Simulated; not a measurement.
# 2H-TiI2 monolayer in a perpendicular field, part 2 of 2

Aim: how the 2H-TiI2 monolayer screens a field along its normal, and what the field does to its bands. A positive field points along +c.

Plane-wave DFT, PBE-D3(BJ), built-in PAW (set soft_1); PAW set soft_1.

So far. Step 2 (Relaxation): The lattice constant a goes from 3.865 to 3.702 Å.

### 3. Single point, field 0

A sawtooth potential applies the field, turning back in the middle of the vacuum. With the dipole correction the typed value is the field outside the slab. The induced dipole is small, so the SCF threshold is tight.

The cell differs from the one that the last finished run ended in (c 38.598 → 21.619 Å).

Contents of input.yaml:

```yaml
crystal:
  lattice:
    - [3.7020017506, 0.0, 0.0]
    - [-1.8510008753, 3.2060275609, 0.0]
    - [0.0, 0.0, 21.6188175562]
  atoms:
    - { symbol: I, position: [0.3333333333, 0.6666666667, 0.4163039896] }
    - { symbol: Ti, position: [0.0, 0.0, 0.5] }
    - { symbol: I, position: [0.3333333333, 0.6666666667, 0.5836960104] }
kpoints:
  mp_grid: { grid: [12, 12, 1] }
  band_path:
    path: [[0, 0, 0], [0.5, 0, 0], [0.33333333, 0.33333333, 0], [0, 0, 0]]
    npoints: 16
hamiltonian:
  xc: pbe
  dispersion: d3bj
  pseudopotentials: { kind: paw, paw: { folder: soft_1 } }
scf:
  occupations: { method: fermi_dirac, width: 0.02585 }
  convergence: { dr2_threshold: 1.0e-10 }
efield:
  axis: 3
  dipole_correction: true
  ramp_position: 0.97
  ramp_width: 0.06
  amplitude: 0
output:
  dos: { projected: true, e_range: [-6, 5] }
  write_potential: true
  write_density: true
  volumetric_format: npy
  elf: true
```

Started as:

```bash
dft run input.yaml --threads 2 --pin off --max-ram 3072MiB --backend cpu --events-out ev --progress --plain --runs-dir out
```

Numbers of over 12 decimals in the logs are rounded to 6 here.

Output:

```text
[...]
Crystal: 3 atoms, lattice volume = 256.588 Å³
Basis set: ecut = 420 eV, 5029 PW (Γ)
Bands: 28, of which v1, the nominal top of the filled ones, is band 23 counted from 1 (22 counted from 0)
Symmetry: 6 space group operations
k-points: 19 of 144 (time reversal used)
[...]
SCF iter   1: F=—  HF=-17529.237579 eV  |F-HF|=—  |Δ(HF+E_count)|=         —  Δρ=1.76e-2  dr2=4.00e0  ethr=3.10e-3  p=0.000 e·Å  D=9.42e-14 V/Å  ΔV_dip=-0.00 eV  dr2_dipole=5.38e-9  V_vac-E_F(+/−)=5.18/5.18 eV  ⟨swp⟩=11.8  Hψ=3018  notcnv=0
efield: sawtooth ramp at fractional position 0.9700 (set: `efield.ramp_position`, or a place that a band, a saddle search or an elastic batch's reference lends), width 0.0600; the density the first Hamiltonian is built on has a dipole p = 0.000 e·Å; the dipole correction subtracts the counter field D = 9.42e-14 V/Å, which shifts the + side's vacuum level by -0.00 eV against the − side's; the planar-averaged density in the ramp window peaks in size at 8.5e-6 e/Å³
[...]
SCF iter   2: F=—  HF=-17529.074546 eV  |F-HF|=—  |Δ(HF+E_count)|=   1.63e-1  Δρ=2.41e-2  dr2=2.58e0  ethr=3.10e-3  p=-0.000 e·Å  D=-1.54e-5 V/Å  ΔV_dip=0.00 eV  dr2_dipole=1.10e-8  V_vac-E_F(+/−)=2.66/2.66 eV  ⟨swp⟩=5.2  Hψ=1324  notcnv=0  defer=2
[...]
SCF iter  13: F=-17528.667882 eV  HF=-17528.667882 eV  |F-HF|=5.09e-11  |Δ(HF+E_count)|=  4.37e-11  Δρ=3.71e-8  dr2=4.09e-12  ethr=1.00e-12  p=0.000 e·Å  D=2.79e-8 V/Å  ΔV_dip=-0.00 eV  dr2_dipole=6.96e-15  V_vac-E_F(+/−)=3.29/3.29 eV  ⟨swp⟩=2.3  Hψ=1064  notcnv=0
SCF 1 converged in 13 iterations: F = -17528.667882 eV  dr2 = 4.09e-12
[...]
NSCF: frozen V_eff on 49 k-points
efield: sawtooth ramp at fractional position 0.9700 (kept from the solve that this one continues, or follows in the run), width 0.0600; the density the first Hamiltonian is built on has a dipole p = 0.000 e·Å; the dipole correction subtracts the counter field D = 2.79e-8 V/Å, which shifts the + side's vacuum level by -0.00 eV against the − side's; the planar-averaged density in the ramp window peaks in size at 8.1e-6 e/Å³
WARN: The output density's exchange-correlation potential varies sharply where the density is thin. Do not read a vacuum level from v_tot or v_xc, or from such a field of the output density. On a cell that repeats whose density bears no net charge and no dipole along the vacuum's axis use v_es (v_loc + v_h of the components); under efield.dipole_correction with no amplitude use v_es + v_field, which holds any externa [...]
SCF converged after 13 iterations
Free energy (F): -17528.667882 eV
[...]
Internal energy: -17528.667882 eV  (E = F + TS)
E sigma→0 (E₀):  -17528.667882 eV
Entropy (-TS):   -0.000000 eV (-0.000 meV/atom)
Fermi energy:    1.436808 eV
Dipole field:    D = 0.000000 V/Å  (p = 0.000000 e·Å, saw-weighted, corrected)
Work function:   Φ+ = 3.2913 eV   Φ− = 3.2913 eV
Levels:          The Fermi level and band energies are counted from a zero that moves with the ramp; work functions are not
[...]
--- Band table (eV; the first three rows and the last of 19) ---
  k-point 0: bands = [... 19 lower, -1.4937, -0.9903, -0.9903, 0.8109, 2.1331, 2.1331, 2.2039, 2.2039, ... 1 higher]
  k-point 1: bands = [... 19 lower, -1.5132, -1.3000, -1.1144, 0.8074, 2.0690, 2.0726, 2.1621, 2.2262, ... 1 higher]
  k-point 2: bands = [... 19 lower, -2.0274, -1.5733, -1.4130, 0.7385, 1.9048, 2.0662, 2.0881, 2.4341, ... 1 higher]
  k-point 18: bands = [... 19 lower, -3.7672, -3.7091, -2.1388, 1.1196, 1.8776, 2.3107, 2.6413, 3.1619, ... 1 higher]
```

Wall time 16 s (2 threads of Arm Neoverse V1, shared host); peak memory 0.53 GiB; 31 s of CPU time.

Reading the cycles: dr2 is the Hartree energy of the density residual (eV), the measure of convergence; HF is the Harris–Foulkes estimate of the energy, which meets the free energy F at convergence.

Numbers from this step:

```
dipole along the normal            : 1.80e-7 e·Å
gap along the path                 : 0.6722 eV
smallest direct gap along the path : 0.7580 eV
ionisation energy, upper face      : 3.609 eV
electron affinity, upper face      : 2.936 eV
gap, the smaller of path and mesh  : 0.6722 eV
```

Running mean over a fixed 2.7 Å (it still follows the layers) of the planar mean; the ramp of the sawtooth is left out. Electron's electrostatic potential energy less the Fermi level against z:

z (Å), electron's electrostatic potential energy less the Fermi level (eV) and a bar from the least value:
```
      3.0       3.29 ##############################
      3.5       3.29 ##############################
      4.0       3.29 ##############################
      4.5       3.29 ##############################
      5.0       3.29 ##############################
      5.5       3.28 ##############################
      6.0       3.22 ##############################
      6.5       3.00 #############################
      7.0       1.98 ##########################
      7.5      -0.14 #####################
      8.0      -2.40 ###############
      8.5      -4.37 #########
      9.0      -5.87 #####
      9.5      -7.51 #
     10.0      -7.82 
     10.5      -7.14 ##
     11.0      -7.06 ##
     11.5      -7.69 
     12.0      -7.74 
     12.5      -6.28 ####
     13.0      -4.70 ########
     13.5      -2.93 #############
     14.0      -0.67 ###################
     14.5       1.53 #########################
     15.0       2.88 #############################
     15.5       3.19 ##############################
     16.0       3.27 ##############################
     16.5       3.29 ##############################
     17.0       3.29 ##############################
     17.5       3.29 ##############################
     18.0       3.29 ##############################
     18.5       3.29 ##############################
```

The density of states has structure finer than the step of the table below, so its rows give means over 0.25 eV, whole bins alone (the curve runs from -6 to 1.94 eV). Peaks (eV: height): -5.280: 5.80, -4.070: 7.56, -3.820: 6.98, -3.600: 20.4, 0.670: 14.8, 0.890: 10.5, 1.440: 17.0.

Table of density of states by energy, zero at the Fermi level of the run, which the smearing sets inside the gap; means over each step:

energy (eV), density of states (states/eV a cell) and a bar:
```
    -5.75        3.0 #########
    -5.50        2.8 ########
    -5.25        3.9 ###########
    -5.00        1.6 ####
    -4.75        1.6 #####
    -4.50        1.8 #####
    -4.25        2.3 #######
    -4.00        3.5 ##########
    -3.75        4.7 #############
    -3.50        6.0 #################
    -3.25        3.0 #########
    -3.00        2.0 ######
    -2.75        0.8 ##
    -2.50        0.4 #
    -2.25        0.0 
    -2.00        0.0 
    -1.75        0.0 
    -1.50        0.0 
    -1.25        0.3 #
    -1.00        2.5 #######
    -0.75        3.8 ###########
    -0.50        0.9 ###
    -0.25        0.0 
     0.00        0.0 
     0.25        0.2 
     0.50        6.0 #################
     0.75       10.4 ##############################
     1.00        6.4 ##################
     1.25        3.1 #########
     1.50        4.9 ##############
     1.75        0.7 ##
```

Projected DOS per atom over height of the atomic layer and energy from the Fermi level. Layers: I Ti I from below.

Ten even steps from '_' (0.0 states/eV) to '@' (8.6 states/eV), each cell a mean:
```
______
__--__
__==__
__@@__
__::__
______
______
__--__
__..__
______
______
______
______
______
..__..
--__--
..__..
..__..
______
..__..
..__..
..__..
```
Columns: height of the atomic layer (Å) from 9 to 12.6; rows upwards: energy from the Fermi level (eV) from -5.96 to 1.96.

The electronic bands at the labelled points (eV, zero at the Fermi level of the run, which the smearing sets inside the gap):

| point | band 20 | band 21 | band 22 | band 23 | band 24 | band 25 | band 26 | band 27 |
| --- | --- | --- | --- | --- | --- | --- | --- | --- |
| Γ | -2.93 | -2.43 | -2.43 | -0.63 | 0.70 | 0.70 | 0.77 | 0.77 |
| halfway | -3.79 | -3.19 | -3.11 | -0.88 | 0.48 | 0.63 | 0.78 | 1.20 |
| M | -3.75 | -3.62 | -3.33 | -1.20 | 0.80 | 0.89 | 1.35 | 1.46 |
| halfway | -4.45 | -4.42 | -3.59 | -0.72 | 0.67 | 1.01 | 1.06 | 1.56 |
| K | -5.20 | -5.15 | -3.58 | -0.32 | 0.44 | 0.87 | 1.20 | 1.73 |
| halfway | -3.96 | -3.60 | -3.44 | -0.80 | 0.36 | 0.72 | 0.75 | 1.38 |
| Γ | -2.93 | -2.43 | -2.43 | -0.63 | 0.70 | 0.70 | 0.77 | 0.77 |

Valence density in the ca plane at fractional y = 0.667, with atoms of I within 0.2 Å of it. It is the smooth field of the valence electrons, not physical close to the nuclei.

Ten steps, logarithmic in the rise over the least value, from '0' (0 e/Å³) to '9' (13 e/Å³), each cell a mean:
```
00000000000000000011111122111111000000000000
00000000000000000001111122111110000000000000
00000000000000000112221122112221100000000000
00000000000000001223332211223332110000000000
00000000000000001346643211235664310000000000
00000000000000012479974211247997421000000000
00000000000000012489984211248998421000000000
00000000000000012369974211247996321000000000
00000000000000001245543211234554210000000000
00000000000000000123322111123332100000000000
```
Columns run along c (16.0 Å, from fractional 0.09 to 0.83 of the cell), rows up along a (3.7 Å). Atoms in or near the plane, at fractional coordinates: I at (0.42, 0.33), I at (0.58, 0.33).

Electrostatic potential energy in the ca plane at fractional y = 0.667, with atoms of I within 0.2 Å of it. With pseudopotentials it is smooth inside the atoms' cores, unlike the true potential.

Ten even steps from '0' (-36 eV) to '9' (5 eV), each cell a mean:
```
99999999999999999999998877889999999999999999
99999999999999999999998877889999999999999999
99999999999999999999898877889899999999999999
99999999999999999875578888887557899999999999
99999999999999999720026899862002799999999999
99999999999999998404403899830440489999999999
99999999999999998207712799721770389999999999
99999999999999998403303899830330489999999999
99999999999999999730037899872003799999999999
99999999999999999987788888887778999999999999
```
Columns run along c (16.0 Å, from fractional 0.09 to 0.83 of the cell; values clipped at the 3rd and 97th percentile), rows up along a (3.7 Å). Atoms in or near the plane, at fractional coordinates: I at (0.42, 0.33), I at (0.58, 0.33).

ELF in the ca plane at fractional y = 0.667, with atoms of I within 0.2 Å of it. It is the smooth field of the valence electrons, not physical close to the nuclei.

Values, 6 rows by 16 columns, each cell a mean:
```
0.00 0.00 0.00 0.00 0.00 0.04 0.18 0.28 0.13 0.12 0.27 0.21 0.05 0.00 0.00 0.00
0.00 0.00 0.00 0.00 0.01 0.10 0.36 0.45 0.18 0.15 0.43 0.39 0.14 0.01 0.00 0.00
0.00 0.00 0.00 0.00 0.06 0.48 0.71 0.57 0.45 0.36 0.59 0.67 0.57 0.10 0.00 0.00
0.00 0.00 0.00 0.00 0.13 0.65 0.58 0.32 0.46 0.40 0.36 0.49 0.72 0.19 0.01 0.00
0.00 0.00 0.00 0.00 0.11 0.63 0.62 0.35 0.47 0.40 0.39 0.53 0.70 0.17 0.01 0.00
0.00 0.00 0.00 0.00 0.04 0.36 0.69 0.65 0.38 0.29 0.65 0.69 0.45 0.06 0.00 0.00
```
Columns run along c (16.0 Å, from fractional 0.09 to 0.83 of the cell), rows up along a (3.7 Å). Atoms in or near the plane, at fractional coordinates: I at (0.42, 0.33), I at (0.58, 0.33).

The gap is 0.67 eV, with the valence edge 3.61 eV and the conduction edge 2.94 eV under the upper vacuum level. Spin-orbit coupling, left out in this run, matters for the bands of elements this heavy.

### 4. Atoms held, field 0.1 V/Å

Edit input.yaml of step 3 so:

```diff
@@ -24,7 +24,6 @@
   dipole_correction: true
-  ramp_position: 0.97
-  ramp_width: 0.06
-  amplitude: 0
+  ramp_position: 0.9579
+  ramp_width: 0.0842
+  amplitude: 0.1
 output:
-  dos: { projected: true, e_range: [-6, 5] }
   write_potential: true
@@ -32,2 +31 @@
   volumetric_format: npy
-  elf: true
```

Output:

```text
[...]
Crystal: 3 atoms, lattice volume = 256.588 Å³
Basis set: ecut = 420 eV, 5029 PW (Γ)
Bands: 28, of which v1, the nominal top of the filled ones, is band 23 counted from 1 (22 counted from 0)
Symmetry: 6 space group operations
k-points: 19 of 144 (time reversal used)
[...]
k-point 0: bands = [... 19 lower, -1.4946, -0.9907, -0.9907, 0.8102, 2.1323, 2.1323, 2.2035, 2.2035, ... 1 higher]
  k-point 1: bands = [... 19 lower, -1.5142, -1.3004, -1.1147, 0.8067, 2.0645, 2.0757, 2.1613, 2.2258, ... 1 higher]
  k-point 2: bands = [... 19 lower, -2.0278, -1.5749, -1.4127, 0.7378, 1.9036, 2.0657, 2.0874, 2.4335, ... 1 higher]
  k-point 18: bands = [... 19 lower, -3.7676, -3.7099, -2.1392, 1.1190, 1.8769, 2.3100, 2.6406, 3.1613, ... 1 higher]
[key lines of the parts left out:]
SCF converged after 13 iterations
Free energy (F): -17528.669832 eV
Fermi energy:    1.436021 eV
Dipole field:    D = 0.027499 V/Å  (p = 0.038993 e·Å, saw-weighted, corrected)
```

Run time: 16 s. Hardware: 2 threads; peak memory 0.47 GiB; 31 s of CPU time.

The dipole is 0.0390 e·Å, and the gap 0.672 eV.

### 5. Single point, field -0.1 V/Å

Edit input.yaml of step 4 so:

```diff
@@ -26,3 +26,3 @@
   ramp_width: 0.0842
-  amplitude: 0.1
+  amplitude: -0.1
 output:
```

Output:

```text
[...]
Crystal: 3 atoms, lattice volume = 256.588 Å³
Basis set: ecut = 420 eV, 5029 PW (Γ)
Bands: 28, of which v1, the nominal top of the filled ones, is band 23 counted from 1 (22 counted from 0)
Symmetry: 6 space group operations
k-points: 19 of 144 (time reversal used)
[...]
k-point 0: bands = [... 19 lower, -1.4946, -0.9907, -0.9907, 0.8102, 2.1323, 2.1323, 2.2035, 2.2035, ... 1 higher]
  k-point 1: bands = [... 19 lower, -1.5142, -1.3004, -1.1147, 0.8067, 2.0645, 2.0757, 2.1613, 2.2258, ... 1 higher]
  k-point 2: bands = [... 19 lower, -2.0278, -1.5749, -1.4127, 0.7378, 1.9036, 2.0657, 2.0874, 2.4335, ... 1 higher]
  k-point 18: bands = [... 19 lower, -3.7676, -3.7099, -2.1392, 1.1190, 1.8769, 2.3100, 2.6406, 3.1613, ... 1 higher]
[key lines of the parts left out:]
SCF converged after 12 iterations
Free energy (F): -17528.669832 eV
Fermi energy:    1.436020 eV
Dipole field:    D = -0.027500 V/Å  (p = -0.038995 e·Å, saw-weighted, corrected)
```

Wall time 15 s (2 threads); peak memory 0.47 GiB; 30 s of CPU time.

The dipole is -0.0390 e·Å, and the gap 0.672 eV.

### 6. Response, atoms held

This step: plane-wave DFT, PBE-D3(BJ), built-in PAW (set soft_1); response to a field along the normal, atoms held; PAW set soft_1.

The dipoles give the slope, and the difference of two potentials shows where the field is screened.

Numbers from this step:

| Item | Value |
| --- | --- |
| equivalent conductor thickness p/(ε₀AE) | 5.945 Å |
| distance between the outer atoms | 3.619 Å |

Dipole of the cell against applied field:

| applied field (V/Å) | dipole of the cell (e·Å) |
| --- | --- |
| -0.1000 | -0.0390 |
| 0.0000 | 1.8e-7 |
| 0.1000 | 0.0390 |

Local field over the applied field, running mean. From the potentials at -0.1 and 0.1 V/Å; running mean over 2.5 Å. Local field over applied field against z:

z (Å), local field over applied field and a bar:
```
      4.5      0.997 ##############################
      5.0      0.992 ##############################
      5.5      0.980 #############################
      6.0      0.948 ############################
      6.5      0.877 ##########################
      7.0      0.749 ######################
      7.5      0.586 ################
      8.0      0.409 ###########
      8.5      0.243 #####
      9.0      0.129 ##
      9.5      0.085 
     10.0      0.082 
     10.5      0.089 
     11.0      0.089 
     11.5      0.084 
     12.0      0.082 
     12.5      0.112 #
     13.0      0.210 ####
     13.5      0.368 #########
     14.0      0.544 ###############
     14.5      0.712 #####################
     15.0      0.852 #########################
     15.5      0.935 ############################
     16.0      0.974 #############################
     16.5      0.990 ##############################
     17.0      0.996 ##############################
     17.5      0.999 ##############################
```

Electrons, planar mean, per unit field. Table of induced electron density by z:

z (Å), induced electron density (e/Å³ per V/Å) and a bar from the least value:
```
     4.04    0.00001 ###############
     4.47    0.00001 ###############
     4.76    0.00002 ###############
     5.19    0.00005 ###############
     5.48    0.00009 ###############
     5.91    0.00021 ################
     6.20    0.00036 #################
     6.63    0.00080 ###################
     6.92    0.00132 #####################
     7.35    0.00250 ##########################
     7.64    0.00327 ##############################
     8.07    0.00299 #############################
     8.36    0.00163 ######################
     8.79    0.00114 ####################
     9.22    0.00051 #################
     9.51    0.00005 ###############
     9.94   -0.00117 ##########
    10.23   -0.00107 ##########
    10.67    0.00001 ###############
    10.95   -0.00001 ###############
    11.39    0.00107 ####################
    11.67    0.00117 ####################
    12.11   -0.00004 ###############
    12.39   -0.00051 #############
    12.83   -0.00114 ##########
    13.26   -0.00163 ########
    13.55   -0.00299 #
    13.98   -0.00327 
    14.27   -0.00250 ####
    14.70   -0.00132 #########
    14.99   -0.00080 ###########
    15.42   -0.00036 #############
    15.71   -0.00021 ##############
    16.14   -0.00009 ###############
    16.43   -0.00005 ###############
    16.86   -0.00002 ###############
    17.15   -0.00001 ###############
    17.58   -0.00001 ###############
```

The smaller of the gaps on the path and on the k-mesh, counted as 0 under 0.03 eV. The gap stays at 0.672 eV for applied field from -0.1 to 0.1 V/Å.

By hand: between -0.1 and 0.1 V/Å the dipole changes by 0.07799 e·Å, a slope of 0.3899 e·Å²/V. A perfect conductor of thickness t has p = ε₀AEt, so t = 180.95 × 0.3899 / 11.869 = 5.95 Å (e/ε₀ = 180.95 V·Å, A in Å²).

The induced dipole is that of a conductor 5.95 Å thick.

### 7. What came out

```yaml
gap_without_field: 0.672 eV
ionisation_energy_upper_face: 3.61 eV
electron_affinity_upper_face: 2.94 eV
equivalent_conductor_thickness_atoms_held: 5.95 Å
```

The induced dipole equals that of a perfect conductor 5.95 Å thick, while the outer atoms lie 3.62 Å apart; an out-of-plane ε follows only once a thickness t is chosen, by 1 − 1/ε = 5.95 Å / t. The gap stays within 0.01 eV of 0.67 eV over the fields run, up to 0.1 V/Å in size. Semilocal functionals give gaps that are too small, and excitons are not included. Spin-orbit coupling is left out, which matters for the bands of elements this heavy.

[Logs are printed without paths, hosts, clocks, repeated set-up lines and the standing remarks that a program may print on its own settings, such as how far it seeks lower states.]

[Hosts, paths, dates, database ids (printed as entryN), source tags and the programs' standing remarks are cut or masked in the printed files.]

[Maps of the electrostatic potential energy from the program leave out the sawtooth potential of an applied field or a dipole correction, so their vacuum need not be flat; planar profiles and work functions include it.]

[The density of states shown here was stored with 400 of the rows of the run's finer table, so its peaks can read low, often by over a quarter, or be missed, and its means over a window can be off by a tenth or more.]
